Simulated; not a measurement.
# Phonon-limited resistivity of YSn3 (Pm-3m)

The plan: relax YSn3 (Pm-3m), check its phonons, and, if the lattice is stable, compute its Eliashberg function and ρ(T).

Program: an electronic-structure code. Level of theory: DFT PBEsol, scalar-relativistic, plane waves, PAW; PAW set soft_1. Results are calculated unless marked as measured.

## (1) The structure

Symmetry: Pm-3m, No. 221, cubic system. Conventional cell: a = 4.666 Å, b = 4.666 Å, c = 4.666 Å, α = 90.00°, β = 90.00°, γ = 90.00°. Nearest to Y lie 12 Sn at 3.30 Å. Nearest to Sn lie 4 Y at 3.30 Å and 8 Sn at 3.30 Å. Farther neighbours are not listed.

Structure file:

```cif
data_structure
_symmetry_space_group_name_H-M 'P 1'
_symmetry_Int_Tables_number 1
_cell_length_a 4.6660
_cell_length_b 4.6660
_cell_length_c 4.6660
_cell_angle_alpha 90.000
_cell_angle_beta 90.000
_cell_angle_gamma 90.000
_cell_volume 101.59
loop_
_atom_site_label
_atom_site_type_symbol
_atom_site_fract_x
_atom_site_fract_y
_atom_site_fract_z
_atom_site_occupancy
Y1 Y 0.00000 0.00000 0.00000 1
Sn2 Sn 0.00000 0.50000 0.50000 1
Sn3 Sn 0.50000 0.00000 0.50000 1
Sn4 Sn 0.50000 0.50000 0.00000 1
```

## (2) A first look on a coarse mesh

A single point on a coarse mesh shows the starting pressure, whether the crystal is a metal and what a step costs.

File input.yaml:

```yaml
crystal:
  lattice:
    - [4.666, 0.0, 0.0]
    - [0.0, 4.666, 0.0]
    - [0.0, 0.0, 4.666]
  atoms:
    - { symbol: "Y", position: [0.0, 0.0, 0.0] }
    - { symbol: Sn, position: [0.0, 0.5, 0.5] }
    - { symbol: Sn, position: [0.5, 0.0, 0.5] }
    - { symbol: Sn, position: [0.5, 0.5, 0.0] }
kpoints:
  mp_grid: { grid: [4, 4, 4] }
hamiltonian:
  xc: pbesol
  pseudopotentials: { kind: paw, paw: { folder: soft_1 }, xc_functional: pbe }
scf:
  occupations: { method: gaussian, width: 0.1 }
output:
  forces: true
  stress: true
  eigenvalues: true
```

The run is started by

```bash
dft run input.yaml --threads 16 --pin off --max-ram 92160MiB --backend cuda --events-out ev --progress --plain --runs-dir out --max-vram 78GiB
```

Numbers of over 12 decimals in the logs are rounded to 6 here.

Output:

```text
[the first part of the log is left out]
Fermi energy:    12.273776 eV
--- Per-component energies (eV) ---
  E_band       = -285.066316
  E_kinetic    = 822.222296
  E_local      = -3367.162715  (includes V_loc(G=0)·N_el)
  E_nonlocal   = 468.831160
  E_hartree    = 1624.805329
  E_xc         = -553.767174
  E_vxc        = -449.294240  (∫ρ·V_xc dr)
  E_paw        = -15650.873432  (= ΣΔE_a)
  E_vpaw       = -1009.270061  (= ΣTr[D̂ρ^β])
  E_aug_tail   = 0.000897  (compensation charges beyond the density's cutoff)
  E_ewald      = -4991.639156
  E_core_change = 1.003292  (= ΣΔE_core)
  E_smearing   = -0.017963  (= −TS)
  E_closure    = 0.000000  (closes the sum)
  Σ components = -21646.597466   (vs F -21646.597466, Δ=0.00e0)
--- Forces (eV/Å), atoms counted from 1 ---
  atom   1  Y      0.00000000    -0.00000000     0.00000000
  atom   2  Sn     0.00000000    -0.00000000     0.00000000
  atom   3  Sn     0.00000000     0.00000000     0.00000000
  atom   4  Sn     0.00000000     0.00000000     0.00000000
  max |Σ_I F_I| component: 5.65e-24 eV/Å
--- Stress (GPa, compression-positive) ---
       -1.089160       0.000000       0.000000
        0.000000      -1.089160      -0.000000
        0.000000      -0.000000      -1.089160
  P = ⅓ Tr σ = -1.0892 GPa (-10.892 kbar)
--- Band table (eV; the first three rows and the last of 10) ---
  k-point 0: bands = ["-30.8815", "-10.9204", "-10.9204", "-10.9204", "-9.3261", "-9.3261", "-9.3261", "-9.3222", "-9.1960", "-9.1960", "-9.1486", "-9.1486", "-9.1486", "-9.1418", "-9.1418", "-9.0397", "-9.0397", "-9.0397", "-9.0276", "1.2619", "6.9595", "6.9595", "9.1153", "9.1153", "9.1153", "13.5144", "13.5144", "13.5144", "13.5439", "14.1218", "14.1218", "14.1218"]
  k-point 1: bands = ["-30.8811", "-10.9443", "-10.9294", "-10.9294", "-9.3211", "-9.2925", "-9.2849", "-9.2849", "-9.1904", "-9.1740", "-9.1602", "-9.1536", "-9.1412", "-9.1379", "-9.1379", "-9.0816", "-9.0816", "-9.0470", "-9.0397", "1.7179", "5.2700", "7.2636", "9.2749", "9.2749", "10.4809", "11.4747", "12.3210", "12.3210", "13.5814", "14.2545", "14.9407", "15.5087"]
  k-point 2: bands = ["-30.8807", "-10.9678", "-10.9382", "-10.9382", "-9.3156", "-9.2458", "-9.1978", "-9.1894", "-9.1894", "-9.1832", "-9.1821", "-9.1821", "-9.1590", "-9.1428", "-9.1380", "-9.1229", "-9.1229", "-9.0781", "-9.0397", "2.6961", "3.5937", "7.7272", "9.4386", "9.4386", "10.1762", "11.8923", "11.8923", "12.2326", "12.8690", "13.6534", "14.6175", "14.7937"]
  k-point 9: bands = ["-30.8796", "-10.9414", "-10.9414", "-10.9414", "-9.2640", "-9.2640", "-9.2640", "-9.2313", "-9.2285", "-9.2285", "-9.2285", "-9.1562", "-9.1562", "-9.1562", "-9.1234", "-9.1234", "-9.0423", "-9.0423", "-9.0423", "4.9466", "4.9466", "4.9466", "7.1270", "8.5137", "8.5137", "8.5137", "12.9337", "14.6286", "14.6286", "15.4667", "15.4667", "15.4667"]
```

Run time: 0.85 s. Hardware: 1 × NVIDIA GB200 with 16 threads of Arm Neoverse V2, shared host; peak memory 1.1 GiB.

This step gave:

| Quantity | Value |
| --- | --- |
| pressure | -1.089 GPa |
| volume per atom | 25.40 Å³/atom |
| metallic on mesh | yes |
| gap on the k-mesh | 0 eV |

The start is at -1.1 GPa on this mesh and has no gap.

## (3) Relaxing cell and atoms

Lattice constant and positions set the bands and the force constants, so the cell is relaxed first.

Edit input.yaml of step 2 so:

```diff
@@ -11,3 +11,3 @@
 kpoints:
-  mp_grid: { grid: [4, 4, 4] }
+  mp_grid: { grid: [6, 6, 6] }
 hamiltonian:
@@ -21 +21,6 @@
   eigenvalues: true
+relax:
+  adjacent_minimum: "off"
+  f_tol: 0.005
+  max_steps: 80
+  cell: { stress_tol: 0.05 }
```

Output:

```text
[...]
Crystal: 4 atoms, lattice volume = 101.586 Å³
Basis set: ecut = 420 eV, 1935 PW (Γ), exchange–correlation on 64×64×64 points (8 copies of the dense FFT grid, shifted against one another)
Bands: 32, of which v1, the nominal top of the filled ones, is band 27 counted from 1 (26 counted from 0)
Symmetry: 48 space group operations
[...]
k-points: 20 of 216
[...]
SCF iter   1: F=—  HF=-21647.653952 eV  |F-HF|=—  |Δ(HF+E_count)|=         —  Δρ=3.37e-2  dr2=3.68e0  ethr=3.10e-3  ⟨swp⟩=5.7  Hψ=2600  notcnv=0
[...]
SCF iter   2: F=—  HF=-21646.917901 eV  |F-HF|=—  |Δ(HF+E_count)|=   7.36e-1  Δρ=1.73e-2  dr2=9.75e-1  ethr=3.10e-3  ⟨swp⟩=3.8  Hψ=1342  notcnv=0
[...]
SCF iter   8: F=-21646.647572 eV  HF=-21646.647572 eV  |F-HF|=2.40e-10  |Δ(HF+E_count)|=   4.13e-8  Δρ=2.25e-6  dr2=4.16e-9  ethr=1.89e-10  ⟨swp⟩=6.5  Hψ=3322  notcnv=0
SCF 1 converged in 8 iterations: F = -21646.647572 eV  dr2 = 4.16e-9
[...]
relax step   1: F+E_penalty+E_count = -21646.64757228 eV  Δ(F+E_penalty+E_count) = +0.000e0 eV  max|allowed force component| = 6.748e-24 eV/Å  Δτ_max = 0.0000 Å  P = -0.676 GPa  Ω = 101.586 Å³  (8 SCF iters, dr2 threshold 1.00e-7 eV, accepted)
[...]
Crystal: 4 atoms, lattice volume = 99.872 Å³
[...]
iter 1 solved again at ethr=4.84e-6 eV; its pass at ethr=3.10e-3 eV (dr2=2.57e-3 eV) is discarded
[...]
SCF iter   2: F=—  HF=-21646.649435 eV  |F-HF|=—  |Δ(HF+E_count)|=   4.14e-4  Δρ=5.15e-4  dr2=9.88e-4  ethr=4.84e-6  ⟨swp⟩=1.8  Hψ=679  notcnv=0
[...]
SCF iter   5: F=-21646.649216 eV  HF=-21646.649216 eV  |F-HF|=5.63e-8  |Δ(HF+E_count)|=   3.49e-7  Δρ=9.19e-6  dr2=1.58e-7  ethr=7.55e-10  ⟨swp⟩=6.7  Hψ=3291  notcnv=0
SCF 2 converged in 5 iterations: F = -21646.649216 eV  dr2 = 1.58e-7
relax step   2: F+E_penalty+E_count = -21646.64921643 eV  Δ(F+E_penalty+E_count) = -1.644e-3 eV  max|allowed force component| = 3.386e-24 eV/Å  Δτ_max = 0.0000 Å  P = +0.404 GPa  Ω = 99.872 Å³  energy of the carried Pulay correction = +8.768e-5 eV  (5 SCF iters, dr2 threshold 4.00e-7 eV, accepted)
[...]
Crystal: 4 atoms, lattice volume = 100.506 Å³
[...]
SCF iter   4: F=-21646.649960 eV  HF=-21646.649960 eV  |F-HF|=1.08e-7  |Δ(HF+E_count)|=   1.07e-6  Δρ=1.21e-5  dr2=2.54e-7  ethr=7.55e-10  ⟨swp⟩=7.0  Hψ=3637  notcnv=0
SCF 3 converged in 4 iterations: F = -21646.649960 eV  dr2 = 2.54e-7
relax step   3: F+E_penalty+E_count = -21646.64996018 eV  Δ(F+E_penalty+E_count) = -7.438e-4 eV  max|allowed force component| = 1.344e-24 eV/Å  Δτ_max = 0.0000 Å  P = -0.009 GPa  Ω = 100.506 Å³  energy of the carried Pulay correction = +5.505e-5 eV  (4 SCF iters, dr2 threshold 4.00e-7 eV, accepted)
[...]
SCF iter   1: F=—  HF=-21646.649747 eV  |F-HF|=—  |Δ(HF+E_count)|=         —  Δρ=1.40e-5  dr2=2.65e-7  ethr=2.32e-8  ⟨swp⟩=4.0  Hψ=4730  notcnv=0
[...]
SCF iter   2: F=—  HF=-21646.649908 eV  |F-HF|=—  |Δ(HF+E_count)|=   1.61e-4  Δρ=9.09e-6  dr2=1.41e-7  ethr=5.00e-10  ⟨swp⟩=1.4  Hψ=651  notcnv=0
[...]
SCF iter   5: F=-21646.649908 eV  HF=-21646.649908 eV  |F-HF|=3.64e-12  |Δ(HF+E_count)|=  1.82e-11  Δρ=1.37e-7  dr2=1.56e-11  ethr=1.00e-12  ⟨swp⟩=5.8  Hψ=2892  notcnv=0
SCF 4 converged in 5 iterations: F = -21646.649908 eV  dr2 = 1.56e-11
relax step   4: F+E_penalty+E_count = -21646.64990812 eV  Δ(F+E_penalty+E_count) = +5.205e-5 eV  max|allowed force component| = 8.583e-28 eV/Å  Δτ_max = 0.0000 Å  P = -0.009 GPa  Ω = 100.506 Å³  stress off target by 9.36e-3 GPa  SCF on the basis re-selected at this cell (its energy is not comparable with the rows above)  (5 SCF iters)
basis re-selected at this cell: Δ(F+E_penalty+E_count) = +5.205e-5 eV, ΔP = -0.000 GPa vs the last step (what re-selecting the basis moved, of the pressure what is left beyond the Pulay correction that the steps carried, after the strain that the cell walked since its last selection, with what the two solves' SCF thresholds leave and, on support functions, any second-order correction that the steps lacked; it is no m [...]
SCF converged after 5 iterations
Free energy (F): -21646.649908 eV
[...]
Internal energy: -21646.638548 eV  (E = F + TS)
E sigma→0 (E₀):  -21646.644228 eV
Entropy (-TS):   -0.011360 eV (-2.840 meV/atom)
Fermi energy:    12.394594 eV
[...]
--- Stress (GPa, compression-positive) ---
       -0.009362      -0.000000      -0.000000
       -0.000000      -0.009362      -0.000000
       -0.000000      -0.000000      -0.009362
  P = ⅓ Tr σ = -0.0094 GPa (-0.094 kbar)
--- Band table (eV; the first three rows and the last of 20) ---
  k-point 0: bands = [... 23 lower, 9.2528, 9.2528, 13.6843, 13.6843, 13.6843, 13.7131, 14.3118, 14.3118, ... 1 higher]
  k-point 1: bands = [... 23 lower, 9.3315, 10.0482, 12.4516, 12.8550, 12.8550, 13.7173, 14.2605, 14.7154, ... 1 higher]
  k-point 2: bands = [... 23 lower, 9.4921, 10.9691, 11.2754, 12.2426, 12.2426, 13.7870, 14.3158, 14.7383, ... 1 higher]
  k-point 19: bands = [... 23 lower, 8.6556, 8.6556, 8.6556, 13.1322, 14.8159, 14.8159, 15.6739, 15.6739, ... 1 higher]
--- Relaxed structure (3 steps of the walk, 3 accepted, 1 SCFs on fresh bases) ---
  F+E_penalty+E_count = -21646.64990812 eV   max|allowed force component| = 8.583e-28 eV/Å   (the final SCF, on the basis selected at the relaxed cell)
  cell:  # Å, volume = 100.5064 Å³
    - [4.649411, 0, 0]
    - [0, 4.649411, 0.0]
    - [0, 0.0, 4.649411]
  atoms:
    - { symbol: Y, position: [0, 0, 0] }
    - { symbol: Sn, position: [0, 0.5, 0.5] }
    - { symbol: Sn, position: [0.5, 0, 0.5] }
    - { symbol: Sn, position: [0.5, 0.5, 0] }
```

Wall time 2.4 s (1 × NVIDIA GB200 with 16 threads); peak memory 1.1 GiB.

Relaxation path:

| step | energy less that of the first step (eV) | largest force component (eV/Å) | pressure (GPa) | volume (Å³) |
| --- | --- | --- | --- | --- |
| 1 | 0.0000 | 0.0000 | -0.68 | 101.59 |
| 2 | -0.0016 | 0.0000 | 0.40 | 99.87 |
| 3 | -0.0024 | 0.0000 | -0.01 | 100.51 |
| 4* | -0.0023 | 0.0000 | -0.01 | 100.51 |

Relaxation steps marked * repeat the geometry before them on a plane-wave basis chosen anew for their cell, so energy and pressure can jump there.

Forces are held to the 48 operations that the run works with; a distortion that breaks them can't arise in this run.

```csv
"conventional cell, symmetrised",before,after,change
a (Å),4.666,4.649,-0.4 %
b (Å),4.666,4.649,-0.4 %
c (Å),4.666,4.649,-0.4 %
volume (Å³/atom),25.40,25.13,-1.1 %
```

The relaxed structure:

```cif
data_structure
_symmetry_space_group_name_H-M 'P 1'
_symmetry_Int_Tables_number 1
_cell_length_a 4.6494
_cell_length_b 4.6494
_cell_length_c 4.6494
_cell_angle_alpha 90.000
_cell_angle_beta 90.000
_cell_angle_gamma 90.000
_cell_volume 100.51
loop_
_atom_site_label
_atom_site_type_symbol
_atom_site_fract_x
_atom_site_fract_y
_atom_site_fract_z
_atom_site_occupancy
Y1 Y 0.00000 0.00000 0.00000 1
Sn2 Sn 0.00000 0.50000 0.50000 1
Sn3 Sn 0.50000 0.00000 0.50000 1
Sn4 Sn 0.50000 0.50000 0.00000 1
```

This step gave:

```yaml
pressure: -0.009362 GPa
volume_per_atom: 25.13 Å³/atom
```

The largest force is now zero by symmetry and the largest stress component 0.0094 GPa, small enough for phonons.

## (4) Resistivity: q 2×2×2, k 6×6×6, scattering 8×8×8

Phonons, couplings and the Boltzmann equation in one run.

File input.yaml:

```yaml
crystal:
  lattice:
    - [4.6494112528, 0.0, 0.0]
    - [0.0, 4.6494112528, 0.0]
    - [0.0, 0.0, 4.6494112528]
  atoms:
    - { symbol: "Y", position: [0.0, 0.0, 0.0] }
    - { symbol: Sn, position: [0.0, 0.5, 0.5] }
    - { symbol: Sn, position: [0.5, 0.0, 0.5] }
    - { symbol: Sn, position: [0.5, 0.5, 0.0] }
kpoints:
  mp_grid: { grid: [6, 6, 6] }
hamiltonian:
  xc: pbesol
  pseudopotentials: { kind: paw, paw: { folder: soft_1 }, xc_functional: pbe }
scf:
  occupations: { method: methfessel_paxton, width: 0.2 }
output:
  eigenvalues: true
phonons:
  method: dfpt
  qmesh: [2, 2, 2]
  temperatures: { t_max: 1000, t_step: 50 }
  qpath:
    path:
      - [[0.0, 0.0, 0.0], [0.0, 0.5, 0.0], [0.5, 0.5, 0.0], [0.0, 0.0, 0.0], [0.5, 0.5, 0.5], [0.0, 0.5, 0.0]]
      - [[0.5, 0.5, 0.5], [0.5, 0.5, 0.0]]
    npoints: 6
  electrical_resistivity:
    mesh: [8, 8, 8]
    temperatures: [20.0, 50.0, 80.0, 100.0, 150.0, 200.0, 273.0, 300.0, 400.0, 500.0, 600.0, 800.0]
  superconductivity: { mesh: [8, 8, 8] }
```

Output:

```text
[...]
Crystal: 4 atoms, lattice volume = 100.506 Å³
Basis set: ecut = 420 eV, 1935 PW (Γ), exchange–correlation on 64×64×64 points (8 copies of the dense FFT grid, shifted against one another)
Bands: 32, of which v1, the nominal top of the filled ones, is band 27 counted from 1 (26 counted from 0)
Symmetry: 48 space group operations
k-points: 20 of 216
[...]
SCF iter   1: F=—  HF=-21647.666510 eV  |F-HF|=—  |Δ(HF+E_count)|=         —  Δρ=3.41e-2  dr2=3.74e0  ethr=3.10e-3  ⟨swp⟩=5.2  Hψ=2468  notcnv=0
[...]
SCF iter   2: F=—  HF=-21646.919019 eV  |F-HF|=—  |Δ(HF+E_count)|=   7.47e-1  S|Δr|=    0.00e0  Δρ=1.75e-2  dr2=9.88e-1  ethr=3.10e-3  ⟨swp⟩=3.8  Hψ=1353  notcnv=0
[...]
SCF iter  10: F=-21646.643951 eV  HF=-21646.643951 eV  |F-HF|=3.64e-12  |Δ(HF+E_count)|=  3.27e-11  S|Δr|=    0.00e0  Δρ=8.75e-8  dr2=9.09e-12  ethr=1.00e-12  ⟨swp⟩=6.7  Hψ=3063  notcnv=0
SCF 1 converged in 10 iterations: F = -21646.643951 eV  dr2 = 9.09e-12
[...]
phonons: the bands overlap, so this run is a metal and interpolates without the dipole-dipole term. If the crystal is really an insulator or semiconductor, its LO-TO splitting is missing
[...]
NSCF: frozen V_eff on 20 k-points, pencils in batches of 32, up to order 128
[...]
NSCF: frozen V_eff on 20 k-points
[...]
DFPT response loops at q = (0, 0, 0) (fractional): preconditioner auto → Kerker (q_TF=auto, 2.452 Å⁻¹) (partly filled bands, converged f_vac=0.000); β = 1.00, the filter's whole step (`scf.mixing.beta` (0.50) is not read by the response loops under this deck's `scf.mixing.preconditioner`; to damp them name `kerker` or `kerker_dos`, under which they read `scf.mixing.beta`, and type it under 1.00, their step now; both keys bind the ground state too); Anderson in place of MSR1; while a model of the screening serves, it and β = 1 on shorter waves in the place of filter and β
[...]
SCF iter   1: F=—  HF=-21647.666510 eV  |F-HF|=—  |Δ(HF+E_count)|=         —  Δρ=3.41e-2  dr2=3.74e0  ethr=3.10e-3  ⟨swp⟩=5.2  Hψ=2468  notcnv=0
[...]
SCF 2 converged in 10 iterations: F = -21646.643951 eV  dr2 = 9.14e-12
[...]
SCF converged after 10 iterations
[...]
mean free path at 50 K (of a tensor a third of its trace): 42.4 nm by what each carries, 36.7 by the Fermi surface alone
  Hall coefficient in a weak field at 50 K (a third of the trace): 3.312e-11 m³/C (how far it moves between the two finest meshes is not known); by each state's relaxation time: 3.373e-11 m³/C; by a constant relaxation time: 3.138e-11 m³/C
[...]
the resistivity times a path that all electrons share, by the Fermi surface of the deck's mesh alone (a third of the trace): 1.025e-15 Ω·m²
  not converged in the mesh (λ; λ_tr; the resistivity at 50 K by 12.01 %; the resistivity at 80 K by 11.29 %; the resistivity at 100 K by 8.89 %; the resistivity at 150 K by 7.08 %; the resistivity at 200 K by 5.81 %; the resistivity at 273 K by 3.91 %; the resistivity at 300 K by 3.75 %; the resistivity at 400 K by 2.74 %; the resistivity at 500 K by 2.32 %; the resistivity at 600 K by 2.21 %; the resistivity at 800 [...]
  vibrations of 8 cells: unjudged by the run; compare a larger repeat
  the changes of the potential over all sites missed a rigid shift's by 0.00 % (the site terms' by 0.01 %)
  at the force constants' own smearing the fine mesh and the k-points of their solves give squared frequencies that differ by 93.6 % of the larger at the most, at (-0.5, -0.5, -0.5)
--- Superconductivity: potentials and phonons of a 2×2×2 supercell ---
           mesh         λ    ħω_log (meV)  μ* declared at (meV)
          8×8×8    0.9066           8.362                9.960
          4×4×4    1.0669           6.594                7.993
  λ by the species' shares of the modes' patterns: Y 0.2917, Sn 0.6149
  with the Fermi level up to 19.1 meV (the hardest mode) off, states and modes as they are: density of states 0.9924 to 4.2853 /eV of one spin and cell, λ 0.8808 to 0.9925
  transition temperature on the deck's mesh (K), isotropic and anisotropic, restricted to the Fermi surface (FSR) and over the full bandwidth (FBW), and the last with the density of states resolved in a narrower window:
        μ*   McMillan   Allen–Dynes      iso. FSR      iso. FBW    aniso. FSR    aniso. FBW  narrow window
      0.08      6.397         6.795         6.500         7.195         6.566         6.537          6.537
      0.10      5.756         6.080         5.726         6.314         5.792         5.742          5.742
      0.12      5.132         5.396         4.995         5.483         5.061         4.999          5.000
      0.13      4.827         5.065         4.647         5.089         4.713         4.648          4.648
      0.14      4.528         4.741         4.311         4.709         4.377         4.310          4.311
      0.16      3.947         4.119         3.676         3.996         3.741         3.677          3.677
      0.20      2.873         2.981         2.562         2.761         2.624         2.580          2.580
  isotope coefficients −∂ln Tc/∂ln M under μ* = 0.13, the force constants as they are, of the isotropic transitions restricted to the Fermi surface and over the full bandwidth: Y 0.194 and 0.212, Sn 0.244 and 0.267
  gaps at the Fermi level over the full bandwidth under μ* = 0.1, 1.435 K: 0.534 to 1.147 meV
[...]
not converged in the mesh (λ, the transition temperature): between neighbouring meshes, the two finest first, λ moves by 17.69 % and the anisotropic transition temperature over the full bandwidth at μ* = 0.13 by 78.23 %; converged means that the two finest part by at most 2.00 % and 5.00 %
  vibrations of 8 cells: unjudged by the run; compare a larger repeat
[...]
```

Run time: 18 s. Hardware: 1 × NVIDIA GB200 with 16 threads; peak memory 3.2 GiB; 1.8 min of CPU time.

Numbers from this step:

- zero point energy: 0.06562 eV/cell
- share of imaginary modes in the plain interpolation between solved wavevectors: 0
- highest frequency, solved or plainly interpolated: 151 cm⁻¹
- Debye temperature (second moment): 176 K
- resistivity at 300 K: 23.24 μΩ cm
- coupling constant λ: 0.9066
- density of states at the Fermi level: 1.025 states/eV a spin and cell
- log mean phonon energy ħω_log: 8.362 meV
- transport coupling constant λ_tr: 0.9637, 0.9637, 0.9637 (xx, yy, zz)
- Drude plasma energy: 7.027, 7.027, 7.027 eV (xx, yy, zz)
- resistivity times mean free path: 10.25, 10.25, 10.25 × 10⁻¹⁶ Ω m² (xx, yy, zz)
- second-moment phonon energy ħω₂: 9.96 meV

Resistivity, by row:

| T (K) | ρ_xx (μΩ cm) | ρ_yy | ρ_zz | ρ by Ziman's lowest order, mean | ρ by relaxation times, mean | within 2 % of the coarser mesh |
| --- | --- | --- | --- | --- | --- | --- |
| 20 | 0.3183 | 0.3183 | 0.3183 | 0.4506 | 0.2983 | yes |
| 50 | 2.794 | 2.794 | 2.794 | 3.008 | 2.557 | no |
| 80 | 5.535 | 5.535 | 5.535 | 5.728 | 5.126 | no |
| 100 | 7.274 | 7.274 | 7.274 | 7.467 | 6.759 | no |
| 150 | 11.43 | 11.43 | 11.43 | 11.63 | 10.65 | no |
| 200 | 15.42 | 15.42 | 15.42 | 15.67 | 14.39 | no |
| 273 | 21.13 | 21.13 | 21.13 | 21.45 | 19.73 | no |
| 300 | 23.24 | 23.24 | 23.24 | 23.58 | 21.7 | no |
| 400 | 30.99 | 30.99 | 30.99 | 31.46 | 28.97 | no |
| 500 | 38.78 | 38.78 | 38.78 | 39.39 | 36.28 | no |
| 600 | 46.61 | 46.61 | 46.61 | 47.38 | 43.64 | no |
| 800 | 62.43 | 62.43 | 62.43 | 63.6 | 58.54 | no |

The run reports squared frequencies that differ by up to 94 % between the solve mesh and the fine mesh. By its own test the run is not converged in the mesh. λ = 0.907 and 23.2 μΩ cm at 300 K. By the run's own test λ moves by 18 % between its two finest scattering meshes.

(Part 1 of 2 ends here.)

[Logs are printed without paths, hosts, clocks, repeated set-up lines and the standing remarks that a program may print on its own settings, such as how far it seeks lower states.]

[Hosts, paths, dates, database ids (printed as entryN), source tags and the programs' standing remarks are cut or masked in the printed files.]
